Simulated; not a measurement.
# Si/Ge superlattices of n and n atomic layers along [001]: modes against thickness

Aim: how do the zone-centre modes of Si/Ge superlattices of n and n atomic layers along [001] change with n?

Method: DFT LDA, scalar-relativistic, plane waves, PAW; PAW set soft_1.

The structure was built from a prototype and need not be the compound's stable phase.

## (1) Starting point

Symmetry: I-4m2, No. 119, tetragonal system. Conventional cell: a = 3.921 Å, b = 3.921 Å, c = 38.815 Å, α = 90.00°, β = 90.00°, γ = 90.00°. Si has 2 Ge at 2.40 Å and 2 Si at 2.40 Å nearest. Si has 4 Si at 2.40 Å nearest. Nearest to Si lie 4 Si at 2.40 Å. Nearest to Ge lie 2 Ge at 2.40 Å and 2 Si at 2.40 Å. Ge has 4 Ge at 2.40 Å nearest. Farther neighbours are not listed.

## (2) First relaxation: n = 7

Cell and atoms are relaxed together, until forces and stress fall under their thresholds.

The cell for n = 7 and its atoms are relaxed.

File input.yaml:

```yaml
crystal:
  lattice:
    - [3.92091, 0.0, 0.0]
    - [0.0, 3.92091, 0.0]
    - [1.96045, 1.96045, 19.4075]
  atoms:
    - { symbol: Si, position: [0.0, 0.0, 0.0] }
    - { symbol: Si, position: [0.464286, 0.964286, 0.071429] }
    - { symbol: Si, position: [0.428571, 0.428571, 0.142857] }
    - { symbol: Si, position: [0.892857, 0.392857, 0.214286] }
    - { symbol: Si, position: [0.857143, 0.857143, 0.285714] }
    - { symbol: Si, position: [0.321429, 0.821429, 0.357143] }
    - { symbol: Si, position: [0.285714, 0.285714, 0.428571] }
    - { symbol: Ge, position: [0.75, 0.25, 0.5] }
    - { symbol: Ge, position: [0.714286, 0.714286, 0.571429] }
    - { symbol: Ge, position: [0.178571, 0.678571, 0.642857] }
    - { symbol: Ge, position: [0.142857, 0.142857, 0.714286] }
    - { symbol: Ge, position: [0.607143, 0.107143, 0.785714] }
    - { symbol: Ge, position: [0.571429, 0.571429, 0.857143] }
    - { symbol: Ge, position: [0.035714, 0.535714, 0.928571] }
kpoints:
  mp_grid: { grid: [8, 8, 2] }
hamiltonian:
  xc: lda
  pseudopotentials: { kind: paw, paw: { folder: soft_1 }, xc_functional: pbe }
scf:
  occupations: { method: gaussian, width: 0.02 }
output:
  forces: true
  stress: true
  eigenvalues: true
relax:
  adjacent_minimum: "off"
  f_tol: 0.004
  max_steps: 80
  cell: { stress_tol: 0.04 }
```

Run with:

```bash
dft run input.yaml --threads 8 --pin off --max-ram 20480MiB --backend cpu --events-out ev --progress --plain --runs-dir out
```

Numbers of over 12 decimals in the logs are rounded to 6 here.

What it wrote:

```text
[...]
- { symbol: Si, position: [0.289495, 0.289501, 0.420994] }
    - { symbol: Ge, position: [0.753904, 0.253902, 0.492181] }
    - { symbol: Ge, position: [0.716807, 0.716809, 0.566374] }
    - { symbol: Ge, position: [0.179851, 0.679849, 0.640294] }
    - { symbol: Ge, position: [0.142859, 0.142856, 0.714286] }
    - { symbol: Ge, position: [0.605866, 0.105864, 0.788277] }
    - { symbol: Ge, position: [0.568906, 0.568907, 0.862198] }
    - { symbol: Ge, position: [0.031812, 0.531810, 0.936390] }
[key lines of the parts left out:]
SCF converged after 6 iterations
Free energy (F): -33770.506914 eV
Fermi energy:    7.590139 eV
P = ⅓ Tr σ = -0.0093 GPa (-0.093 kbar)
```

The job ended after 85 s (8 threads of Arm Neoverse V1, shared host; peak memory 1.6 GiB).

The steps of the relaxation:

| step | energy less that of the first step (eV) | largest force component (eV/Å) | pressure (GPa) | volume (Å³) |
| --- | --- | --- | --- | --- |
| 1 | 0.0000 | 0.4806 | -1.67 | 298.36 |
| 2 | -0.1657 | 0.0693 | -0.29 | 293.16 |
| 3 | -0.1717 | 0.0115 | -0.15 | 292.59 |
| 4 | -0.1721 | 0.0017 | -0.01 | 292.11 |
| 5* | -0.1713 | 0.0017 | -0.01 | 292.11 |

Relaxation steps marked * repeat the geometry before them on a plane-wave basis chosen anew for their cell, so energy and pressure can jump there.

| conventional cell, symmetrised | before | after | change |
| --- | --- | --- | --- |
| a (Å) | 3.921 | 3.894 | -0.7 % |
| b (Å) | 3.921 | 3.894 | -0.7 % |
| c (Å) | 38.815 | 38.530 | -0.7 % |
| volume (Å³/atom) | 21.31 | 20.87 | -2.1 % |

The atoms that moved most (Å, as changes of fractional coordinates times the final cell):

| atom | dx | dy | dz | length |
| --- | --- | --- | --- | --- |
| Ge14 | 0.000 | 0.000 | 0.151 | 0.151 |
| Ge8 | 0.000 | 0.000 | -0.151 | 0.151 |
| Si1 | 0.000 | 0.000 | 0.146 | 0.146 |
| Si7 | 0.000 | 0.000 | -0.146 | 0.146 |
| Ge9 | 0.000 | 0.000 | -0.097 | 0.097 |
| Ge13 | 0.000 | 0.000 | 0.097 | 0.097 |
| Si6 | 0.000 | 0.000 | -0.094 | 0.094 |
| Si2 | 0.000 | 0.000 | 0.094 | 0.094 |

The relaxed structure:

```cif
data_structure
_symmetry_space_group_name_H-M 'P 1'
_symmetry_Int_Tables_number 1
_cell_length_a 3.8939
_cell_length_b 3.8939
_cell_length_c 19.4610
_cell_angle_alpha 84.259
_cell_angle_beta 84.259
_cell_angle_gamma 90.000
_cell_volume 292.11
loop_
_atom_site_label
_atom_site_type_symbol
_atom_site_fract_x
_atom_site_fract_y
_atom_site_fract_z
_atom_site_occupancy
Si1 Si 0.99621 0.99622 0.00758 1
Si2 Si 0.46186 0.96185 0.07630 1
Si3 Si 0.42735 0.42735 0.14531 1
Si4 Si 0.89286 0.39285 0.21429 1
Si5 Si 0.85836 0.85837 0.28326 1
Si6 Si 0.32386 0.82386 0.35227 1
Si7 Si 0.28949 0.28950 0.42099 1
Ge8 Ge 0.75390 0.25390 0.49218 1
Ge9 Ge 0.71681 0.71681 0.56637 1
Ge10 Ge 0.17985 0.67985 0.64029 1
Ge11 Ge 0.14286 0.14286 0.71429 1
Ge12 Ge 0.60587 0.10586 0.78828 1
Ge13 Ge 0.56891 0.56891 0.86220 1
Ge14 Ge 0.03181 0.53181 0.93639 1
```

This step gave:

* pressure: -0.009327 GPa
* volume per atom: 20.87 Å³
* gap on the k-mesh: 0.09599 eV

The relaxation ends at 20.87 Å³/atom.

The cell shrank by 2.1 % in volume. From the first step to the last the energy fell by 0.171 eV, across changes of basis, and the largest move was 0.15 Å (Ge14 and 1 other atom alike).

## (3) A member of the series: n = 7

The relaxation for n = 7 is finished with tight tolerances.

File input.yaml:

```yaml
crystal:
  lattice:
    - [3.8939292773, 8.4551e-06, -2.59974e-05]
    - [8.4551e-06, 3.8939292773, -2.59974e-05]
    - [1.9468352213, 1.9468352213, 19.2652202558]
  atoms:
    - { symbol: Si, position: [-0.0037862223, -0.0037806466, 0.0075769785] }
    - { symbol: Si, position: [0.4618550807, 0.9618517133, 0.0763006138] }
    - { symbol: Si, position: [0.4273454363, 0.4273505796, 0.145308425] }
    - { symbol: Si, position: [0.8928602255, 0.3928540602, 0.2142857143] }
    - { symbol: Si, position: [0.8583637061, 0.8583688495, 0.2832630035] }
    - { symbol: Si, position: [0.3238625724, 0.823859205, 0.3522708147] }
    - { symbol: Si, position: [0.2894949323, 0.2895005081, 0.42099445] }
    - { symbol: Ge, position: [0.7539044915, 0.2539020715, 0.4921810372] }
    - { symbol: Ge, position: [0.7168071959, 0.716808721, 0.5663735884] }
    - { symbol: Ge, position: [0.179850551, 0.6798485863, 0.6402941715] }
    - { symbol: Ge, position: [0.1428585524, 0.1428557333, 0.7142857143] }
    - { symbol: Ge, position: [0.6058656994, 0.1058637347, 0.7882772571] }
    - { symbol: Ge, position: [0.5689055647, 0.5689070899, 0.8621978402] }
    - { symbol: Ge, position: [0.0318122142, 0.5318097943, 0.9363903914] }
kpoints:
  mp_grid: { grid: [8, 8, 2] }
hamiltonian:
  xc: lda
  pseudopotentials: { kind: paw, paw: { folder: soft_1 }, xc_functional: pbe }
scf:
  occupations: { method: gaussian, width: 0.02 }
output:
  forces: true
  stress: true
  eigenvalues: true
relax:
  adjacent_minimum: "off"
  f_tol: 0.001
  max_steps: 60
  cell: { stress_tol: 0.01 }
```

What it wrote:

```text
[...]
- { symbol: Si, position: [0.289497, 0.289500, 0.420990] }
    - { symbol: Ge, position: [0.753900, 0.253900, 0.492185] }
    - { symbol: Ge, position: [0.716805, 0.716803, 0.566379] }
    - { symbol: Ge, position: [0.179848, 0.679849, 0.640295] }
    - { symbol: Ge, position: [0.142860, 0.142854, 0.714286] }
    - { symbol: Ge, position: [0.605865, 0.105866, 0.788276] }
    - { symbol: Ge, position: [0.568911, 0.568910, 0.862192] }
    - { symbol: Ge, position: [0.031814, 0.531815, 0.936386] }
[key lines of the parts left out:]
SCF converged after 14 iterations
Free energy (F): -33770.506916 eV
Fermi energy:    7.591227 eV
P = ⅓ Tr σ = -0.0015 GPa (-0.015 kbar)
```

Wall time 57 s (8 threads); peak memory 1.6 GiB; 7.3 min of CPU time.

Little changed from the start: no atom moved by 0.005 Å and no cell edge by 0.1 %.

This step gave:

```yaml
pressure: -0.001548 GPa
volume_per_atom: 20.86 Å³
gap_on_the_k_mesh: 0.09583 eV
```

The largest force component left is 0.20 meV/Å.

## (4) Modes of this member: n = 7

The force constants come from the linear response of the density to a displacement.

The zone-centre modes follow for n = 7.

File input.yaml:

```yaml
crystal:
  lattice:
    - [3.8937746222, 7.2682e-06, -1.28569e-05]
    - [7.2682e-06, 3.8937746222, -1.28569e-05]
    - [1.9468223166, 1.9468223166, 19.2650030049]
  atoms:
    - { symbol: Si, position: [-0.0037860032, -0.0037824437, 0.0075813677] }
    - { symbol: Si, position: [0.4618541758, 0.9618526122, 0.076302838] }
    - { symbol: Si, position: [0.4273460367, 0.4273494811, 0.1453102433] }
    - { symbol: Si, position: [0.8928595429, 0.3928547428, 0.2142857143] }
    - { symbol: Si, position: [0.8583648047, 0.858368249, 0.2832611852] }
    - { symbol: Si, position: [0.3238616735, 0.8238601099, 0.3522685905] }
    - { symbol: Si, position: [0.2894967294, 0.289500289, 0.4209900609] }
    - { symbol: Ge, position: [0.7538997816, 0.2538998063, 0.4921852165] }
    - { symbol: Ge, position: [0.7168045511, 0.7168034433, 0.5663792944] }
    - { symbol: Ge, position: [0.1798480368, 0.6798489293, 0.6402951468] }
    - { symbol: Ge, position: [0.1428599927, 0.1428542931, 0.7142857143] }
    - { symbol: Ge, position: [0.6058653564, 0.1058662489, 0.7882762817] }
    - { symbol: Ge, position: [0.5689108425, 0.5689097346, 0.8621921341] }
    - { symbol: Ge, position: [0.0318144794, 0.5318145042, 0.936386212] }
kpoints:
  mp_grid: { grid: [8, 8, 2] }
hamiltonian:
  xc: lda
  pseudopotentials: { kind: paw, paw: { folder: soft_1 }, xc_functional: pbe }
scf:
  occupations: { method: gaussian, width: 0.02 }
output:
  eigenvalues: true
phonons:
  method: dfpt
```

What it wrote:

```text
[...]
Crystal: 14 atoms, lattice volume = 292.086 Å³
Basis set: ecut = 420 eV, 5773 PW (Γ), exchange–correlation on 54×54×270 points (8 copies of the dense FFT grid, shifted against one another)
Bands: 77, of which v1, the nominal top of the filled ones, is band 63 counted from 1 (62 counted from 0)
Symmetry: 2 space group operations
k-points: 68 of 128 (irreducible under 1 space group operation, time reversal used)
[...]
SCF iter   1: F=—  HF=-33772.800340 eV  |F-HF|=—  |Δ(HF+E_count)|=         —  Δρ=4.15e-2  dr2=1.99e1  ethr=3.10e-3  ⟨swp⟩=7.7  Hψ=22429  notcnv=0  defer=56
[...]
SCF iter  15: F=-33770.506919 eV  HF=-33770.506919 eV  |F-HF|=7.28e-12  |Δ(HF+E_count)|=  7.28e-12  Δρ=1.19e-8  dr2=4.70e-13  ethr=1.00e-12  ⟨swp⟩=4.9  Hψ=19302  notcnv=0
SCF 1 converged in 15 iterations: F = -33770.506919 eV  dr2 = 4.70e-13
[...]
DFPT response loops at Γ: preconditioner auto → Kerker (q_TF=auto, 2.372 Å⁻¹) (partly filled bands, converged f_vac=0.001); β = 1.00, the filter's whole step (`scf.mixing.beta` (0.50) is not read by the response loops under this deck's `scf.mixing.preconditioner`; to damp them name `kerker` or `kerker_dos`, under which they read `scf.mixing.beta`, and type it under 1.00, their step now; both keys bind the ground state too); Broyden in place of MSR1
SCF converged after 15 iterations
Free energy (F): -33770.506919 eV
[...]
Internal energy: -33770.506918 eV  (E = F + TS)
E sigma→0 (E₀):  -33770.506919 eV
Entropy (-TS):   -0.000001 eV (-0.000 meV/atom)
Fermi energy:    7.591228 eV
[...]
--- Band table (eV; the first three rows and the last of 68) ---
  k-point 0: bands = [... 59 lower, 6.4607, 7.4430, 7.5426, 7.5426, 7.6384, 7.6851, 8.1615, 8.3013, ... 10 higher]
  k-point 1: bands = [... 59 lower, 6.9477, 6.9478, 7.3258, 7.3258, 7.6421, 7.6955, 8.1344, 8.2129, ... 10 higher]
  k-point 2: bands = [... 59 lower, 6.5527, 6.7751, 6.9026, 7.4671, 7.9243, 8.3116, 8.7780, 8.9567, ... 10 higher]
  k-point 67: bands = [... 59 lower, 4.2150, 4.2157, 4.4354, 4.4354, 8.0210, 8.0721, 8.4257, 8.4373, ... 10 higher]
--- Phonons (Γ-DFPT): 42 representative perturbations + reference, on 68 of 128 k-points (Σ response iterations 163) ---
  ASR residual: 6.293e-5 → 0.000e0 eV/Å²; symmetrization residual: 9.547e-6 eV/Å²
  The last average, over the group as it would stand without the narrowing to the FFT grids, took up to 1.423e-5 eV/Å² of the zone centre's force constants
  ASR residual per site (eV/Å²): 1.86e-5 6.07e-5 1.97e-5 1.21e-5 5.69e-6 5.29e-5 3.39e-5 6.29e-5 1.14e-5 5.97e-5 1.95e-5 5.04e-5 4.95e-5 5.18e-5
  Γ frequencies (cm⁻¹): 0.00 0.00 0.00 58.10 58.11 63.92 63.93 72.93 72.93 90.44 90.44 97.87 108.95 118.88 118.88 131.03 131.03 186.40 202.86 261.06 262.67 276.18 276.18 281.60 281.60 293.98 294.34 294.34 301.67 336.04 386.79 386.79 397.14 444.99 451.66 451.66 466.45 466.45 475.51 489.44 489.44 492.27
  non-analytic LO–TO correction: not included (Born effective charges unavailable; polar crystals: no LO–TO splitting at Γ)
```

It took 25 min on 8 threads; peak memory 5.1 GiB; 3.2 h of CPU time.

In the SCF lines HF is the Harris–Foulkes energy and dr2 the Hartree energy of the density residual, in eV; the loop may stop once dr2 is under the threshold and the program's other checks hold. Hψ counts applications of the Hamiltonian.

This step gave:

```yaml
sum_rule_residual_before_enforcement: 6.29e-5 eV/Å²
highest_mode_at_the_zone_centre_of_this_cell_no_lo_to_term: 492.3 cm⁻¹
lowest_mode_at_the_zone_centre_of_this_cell_translations_apart: 58.1 cm⁻¹
```

Without the LO-TO term. Patterns of degenerate modes are one choice out of their space. Modes at Γ, with each element's share of the kinetic energy; the lowest 24 and highest 6 of 42:

| mode | frequency (cm⁻¹) | Si % | Ge % |
| --- | --- | --- | --- |
| 1 | 0.0 | 28 | 72 |
| 2 | 0.0 | 28 | 72 |
| 3 | 0.0 | 28 | 72 |
| 4 | 58.1 | 10 | 90 |
| 5 | 58.1 | 10 | 90 |
| 6 | 63.9 | 35 | 65 |
| 7 | 63.9 | 35 | 65 |
| 8 | 72.9 | 10 | 90 |
| 9 | 72.9 | 10 | 90 |
| 10 | 90.4 | 52 | 48 |
| 11 | 90.4 | 52 | 48 |
| 12 | 97.9 | 18 | 82 |
| 13 | 109.0 | 56 | 44 |
| 14 | 118.9 | 92 | 8 |
| 15 | 118.9 | 92 | 8 |
| 16 | 131.0 | 99 | 1 |
| 17 | 131.0 | 99 | 1 |
| 18 | 186.4 | 25 | 75 |
| 19 | 202.9 | 35 | 65 |
| 20 | 261.1 | 45 | 55 |
| 21 | 262.7 | 10 | 90 |
| 22 | 276.2 | 0 | 100 |
| 23 | 276.2 | 0 | 100 |
| 24 | 281.6 | 0 | 100 |
| 37 | 466.4 | 100 | 0 |
| 38 | 466.4 | 100 | 0 |
| 39 | 475.5 | 99 | 1 |
| 40 | 489.4 | 100 | 0 |
| 41 | 489.4 | 100 | 0 |
| 42 | 492.3 | 100 | 0 |

Displacements in mode 5 (58.1 cm⁻¹), the largest set to 1:
```
Si1  0.47  0.67  0.00
Si2  0.40  0.37  0.00
Si3  0.14  0.29  0.00
Si4  0.05 -0.05  0.00
Si5 -0.29 -0.14  0.00
Si6 -0.37 -0.40  0.00
Si7 -0.67 -0.47  0.00
Ge8 -0.71 -1.00  0.00
Ge9 -0.86 -0.97  0.00
Ge10-0.77 -0.31  0.00
Ge11 0.17 -0.17  0.00
Ge12 0.31  0.77  0.00
Ge13 0.97  0.86  0.00
Ge14 1.00  0.71  0.00
```

Displacements in mode 42 (492.3 cm⁻¹), the largest set to 1:
```
Si1  0.00  0.00 -0.36
Si2  0.00  0.00  0.69
Si3  0.00  0.00 -0.92
Si4  0.00  0.00  1.00
Si5  0.00  0.00 -0.92
Si6  0.00  0.00  0.69
Si7  0.00  0.00 -0.36
Ge8  0.00  0.00  0.03
Ge9  0.00  0.00  0.00
Ge10 0.00  0.00  0.00
Ge11 0.00  0.00  0.00
Ge12 0.00  0.00  0.00
Ge13 0.00  0.00  0.00
Ge14 0.00  0.00  0.03
```

With the three translations set apart, the lowest mode of the cell is real, 58.1 cm⁻¹, and the highest lies at 492.3 cm⁻¹.

## (5) First relaxation: n = 8

The cell for n = 8 and its atoms are relaxed.

System of this step: SiGe. The structure is orthorhombic, space group Pmma (No. 51). The conventional cell has a = 3.921 Å, b = 3.921 Å, c = 22.180 Å, α = 90.00°, β = 90.00°, γ = 90.00°. Si has 2 Si at 2.40 Å and 2 Ge at 2.40 Å nearest. Nearest to Si lie 4 Si at 2.40 Å. Nearest to Ge lie 2 Si at 2.40 Å and 2 Ge at 2.40 Å. Nearest to Ge lie 4 Ge at 2.40 Å. Farther neighbours are not listed.

File input.yaml:

```yaml
crystal:
  lattice:
    - [3.92091, 0.0, 0.0]
    - [0.0, 3.92091, 0.0]
    - [0.0, 0.0, 22.18]
  atoms:
    - { symbol: Si, position: [0.0, 0.0, 0.0] }
    - { symbol: Si, position: [0.5, 0.0, 0.0625] }
    - { symbol: Si, position: [0.5, 0.5, 0.125] }
    - { symbol: Si, position: [0.0, 0.5, 0.1875] }
    - { symbol: Si, position: [0.0, 0.0, 0.25] }
    - { symbol: Si, position: [0.5, 0.0, 0.3125] }
    - { symbol: Si, position: [0.5, 0.5, 0.375] }
    - { symbol: Si, position: [0.0, 0.5, 0.4375] }
    - { symbol: Ge, position: [0.0, 0.0, 0.5] }
    - { symbol: Ge, position: [0.5, 0.0, 0.5625] }
    - { symbol: Ge, position: [0.5, 0.5, 0.625] }
    - { symbol: Ge, position: [0.0, 0.5, 0.6875] }
    - { symbol: Ge, position: [0.0, 0.0, 0.75] }
    - { symbol: Ge, position: [0.5, 0.0, 0.8125] }
    - { symbol: Ge, position: [0.5, 0.5, 0.875] }
    - { symbol: Ge, position: [0.0, 0.5, 0.9375] }
kpoints:
  mp_grid: { grid: [8, 8, 2] }
hamiltonian:
  xc: lda
  pseudopotentials: { kind: paw, paw: { folder: soft_1 }, xc_functional: pbe }
scf:
  occupations: { method: gaussian, width: 0.02 }
output:
  forces: true
  stress: true
  eigenvalues: true
relax:
  adjacent_minimum: "off"
  f_tol: 0.004
  max_steps: 80
  cell: { stress_tol: 0.04 }
```

What it wrote:

```text
[...]
Crystal: 16 atoms, lattice volume = 340.985 Å³
Basis set: ecut = 420 eV, 6691 PW (Γ)
Bands: 88, of which v1, the nominal top of the filled ones, is band 72 counted from 1 (71 counted from 0)
Symmetry: 8 space group operations
[...]
k-points: 50 of 128
[...]
- { symbol: Si, position: [0.5, 0.5, 0.369637] }
    - { symbol: Si, position: [0, 0.5, 0.429770] }
    - { symbol: Ge, position: [0, 0, 0.492042] }
    - { symbol: Ge, position: [0.5, 0, 0.556964] }
    - { symbol: Ge, position: [0.5, 0.5, 0.621629] }
    - { symbol: Ge, position: [0, 0.5, 0.686376] }
    - { symbol: Ge, position: [0, 0, 0.751124] }
    - { symbol: Ge, position: [0.5, 0, 0.815871] }
    - { symbol: Ge, position: [0.5, 0.5, 0.880536] }
    - { symbol: Ge, position: [0, 0.5, 0.945458] }
[key lines of the parts left out:]
SCF converged after 6 iterations
Free energy (F): -38594.866414 eV
Fermi energy:    7.589575 eV
P = ⅓ Tr σ = -0.0037 GPa (-0.037 kbar)
```

Wall time 76 s (8 threads); peak memory 2.2 GiB; 9.9 min of CPU time.

Relaxation path:

| step | energy less that of the first step (eV) | largest force component (eV/Å) | pressure (GPa) | volume (Å³) |
| --- | --- | --- | --- | --- |
| 1 | 0.0000 | 0.4805 | -1.66 | 340.99 |
| 2 | -0.1961 | 0.0487 | -0.30 | 335.10 |
| 3 | -0.1991 | 0.0133 | -0.11 | 334.29 |
| 4 | -0.1994 | 0.0012 | 0.00 | 333.87 |
| 5* | -0.1985 | 0.0013 | 0.00 | 333.87 |

Relaxation steps marked * repeat the geometry before them on a plane-wave basis chosen anew for their cell, so energy and pressure can jump there.

The run keeps the 8 symmetry operations that it works with, so distortions that break them were not tested.

| conventional cell, symmetrised | before | after | change |
| --- | --- | --- | --- |
| a (Å) | 3.921 | 3.895 | -0.7 % |
| b (Å) | 3.921 | 3.894 | -0.7 % |
| c (Å) | 22.180 | 22.016 | -0.7 % |
| volume (Å³/atom) | 21.31 | 20.87 | -2.1 % |

The atoms that moved most (Å, as changes of fractional coordinates times the final cell):

| atom | dx | dy | dz | length |
| --- | --- | --- | --- | --- |
| Ge9 | 0.000 | 0.000 | -0.175 | 0.175 |
| Ge16 | 0.000 | 0.000 | 0.175 | 0.175 |
| Si1 | 0.000 | 0.000 | 0.170 | 0.170 |
| Si8 | 0.000 | 0.000 | -0.170 | 0.170 |
| Ge15 | 0.000 | 0.000 | 0.122 | 0.122 |
| Ge10 | 0.000 | 0.000 | -0.122 | 0.122 |
| Si7 | 0.000 | 0.000 | -0.118 | 0.118 |
| Si2 | 0.000 | 0.000 | 0.118 | 0.118 |

Final coordinates:

```cif
data_structure
_symmetry_space_group_name_H-M 'P 1'
_symmetry_Int_Tables_number 1
_cell_length_a 3.8938
_cell_length_b 3.8947
_cell_length_c 22.0159
_cell_angle_alpha 90.000
_cell_angle_beta 90.000
_cell_angle_gamma 90.000
_cell_volume 333.87
loop_
_atom_site_label
_atom_site_type_symbol
_atom_site_fract_x
_atom_site_fract_y
_atom_site_fract_z
_atom_site_occupancy
Si1 Si 0.00000 0.00000 0.00773 1
Si2 Si 0.50000 0.00000 0.06786 1
Si3 Si 0.50000 0.50000 0.12824 1
Si4 Si 0.00000 0.50000 0.18859 1
Si5 Si 0.00000 0.00000 0.24891 1
Si6 Si 0.50000 0.00000 0.30926 1
Si7 Si 0.50000 0.50000 0.36964 1
Si8 Si 0.00000 0.50000 0.42977 1
Ge9 Ge 0.00000 0.00000 0.49204 1
Ge10 Ge 0.50000 0.00000 0.55696 1
Ge11 Ge 0.50000 0.50000 0.62163 1
Ge12 Ge 0.00000 0.50000 0.68638 1
Ge13 Ge 0.00000 0.00000 0.75112 1
Ge14 Ge 0.50000 0.00000 0.81587 1
Ge15 Ge 0.50000 0.50000 0.88054 1
Ge16 Ge 0.00000 0.50000 0.94546 1
```

Numbers from this step:

| Quantity | Value |
| --- | --- |
| pressure | -0.003669 GPa |
| volume per atom | 20.87 Å³ |
| gap on the k-mesh | 0.05571 eV |

The relaxation ends at 20.87 Å³/atom.

The cell shrank by 2.1 % in volume. First to last step the energy falls by 0.199 eV, across changes of basis; the largest move, 0.18 Å, is that of Ge9 and 1 other atom alike.

(Part 1 of 2 ends here.)

[Logs are printed without paths, hosts, clocks, repeated set-up lines and the standing remarks that a program may print on its own settings, such as how far it seeks lower states.]

[Hosts, paths, dates, database ids (printed as entryN), source tags and the programs' standing remarks are cut or masked in the printed files.]
